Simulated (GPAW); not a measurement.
# BN in line between two Rh chains: current against bias, fitted and tested on a withheld row

System: BN in line between two Rh chains, 16 Rh, 1 B and 1 N in the cell. Cell as run: a = 9.000, b = 9.000, c = 39.425 Å, angles 90.0, 90.0, 90.0°, 18 atoms. From the study “Geometry or basis: what sets the conductance of BN in line between two Rh chains”.

Method: GPAW LCAO, PAW setups; relaxation of the junction within the symmetry of its start, lead ends held; GPAW LCAO, PAW setups; Landauer transmission from Green's functions with principal layers (ASE), zero bias (GPAW 26.7.0). Settings shared by all rows: DZP basis, PBE, grid spacing 0.18 Å, smearing width 0.1 eV, energies (-2, 2, 0.025) eV, broadening 0.0001 eV, 1×1×2 SCF mesh, 10 k-points along the leads, period 11.5 Å, temperature 300 K. The leads kept an estimated spacing and the cell its length, so the junction may be under some tension or compression. The geometry comes from the orbital basis, which tends to overbind, and kept the symmetry of the start, so a structure of lower symmetry may lie lower. The run had no spin polarisation, so a magnetic state, which chains and small molecules with open shells often have, wasn't tested. The currents use the zero-bias T(E) throughout, which holds only while the bias is small against the distance to the nearest feature.

Current through one cell, from the zero-bias transmission. not self-consistent under bias; the bias window is split evenly.

Computed values, one withheld:

| bias (V) | current (μA) |
| --- | --- |
| 0.1 | 13.2 |
| 0.2 | 26.4 |
| 0.5 | ? |
| 1 | 126.7 |
| 1.5 | 184.8 |
| 2 | 240.2 |

**Question.** Fit the rows given and predict the current at bias = 0.5 V.

**Law.** With a transmission fixed at zero bias and a window split evenly, the current is odd in the bias: the first term is the conductance and the next ones follow the change of the transmission across the window. In symbols, I = c1 V + c3 V³ + c5 V⁵, with current in μA.

**Fit.** Least squares on 5 rows gives c1 = 130.762, c3 = -4.3119 and c5 = 0.41205.

| bias (V) | computed | fit | computed − fit |
| --- | --- | --- | --- |
| 0.1 | 13.2 | 13.07 | 0.13 |
| 0.2 | 26.4 | 26.12 | 0.28 |
| 1 | 126.7 | 126.86 | -0.16 |
| 1.5 | 184.8 | 184.72 | 0.08 |
| 2 | 240.2 | 240.21 | -0.01 |

In this fit the linear term is a conductance of 1.69 G₀ (G₀ = 77.48 μS).

**Prediction.** At bias = 0.5 V the law predicts 64.85 μA. The computed value is 65.3 μA, 0.45 above the prediction (0.7 % of it). The row lies between fitted rows, so this is an interpolation. The miss is 2.8 times the rms residual of the fit, 0.16.

Cost of the run (GPAW, transmission, PBE, LCAO, BRh16N, 18 atoms, k-mesh 1×1×2, basis dzp, transverse mesh 1×1): 9.1 min of wall time on 1 thread of Arm Neoverse V1, shared host.

[Hosts, paths, dates, database ids (printed as entryN), source tags and the programs' standing remarks are cut or masked in the printed files.]
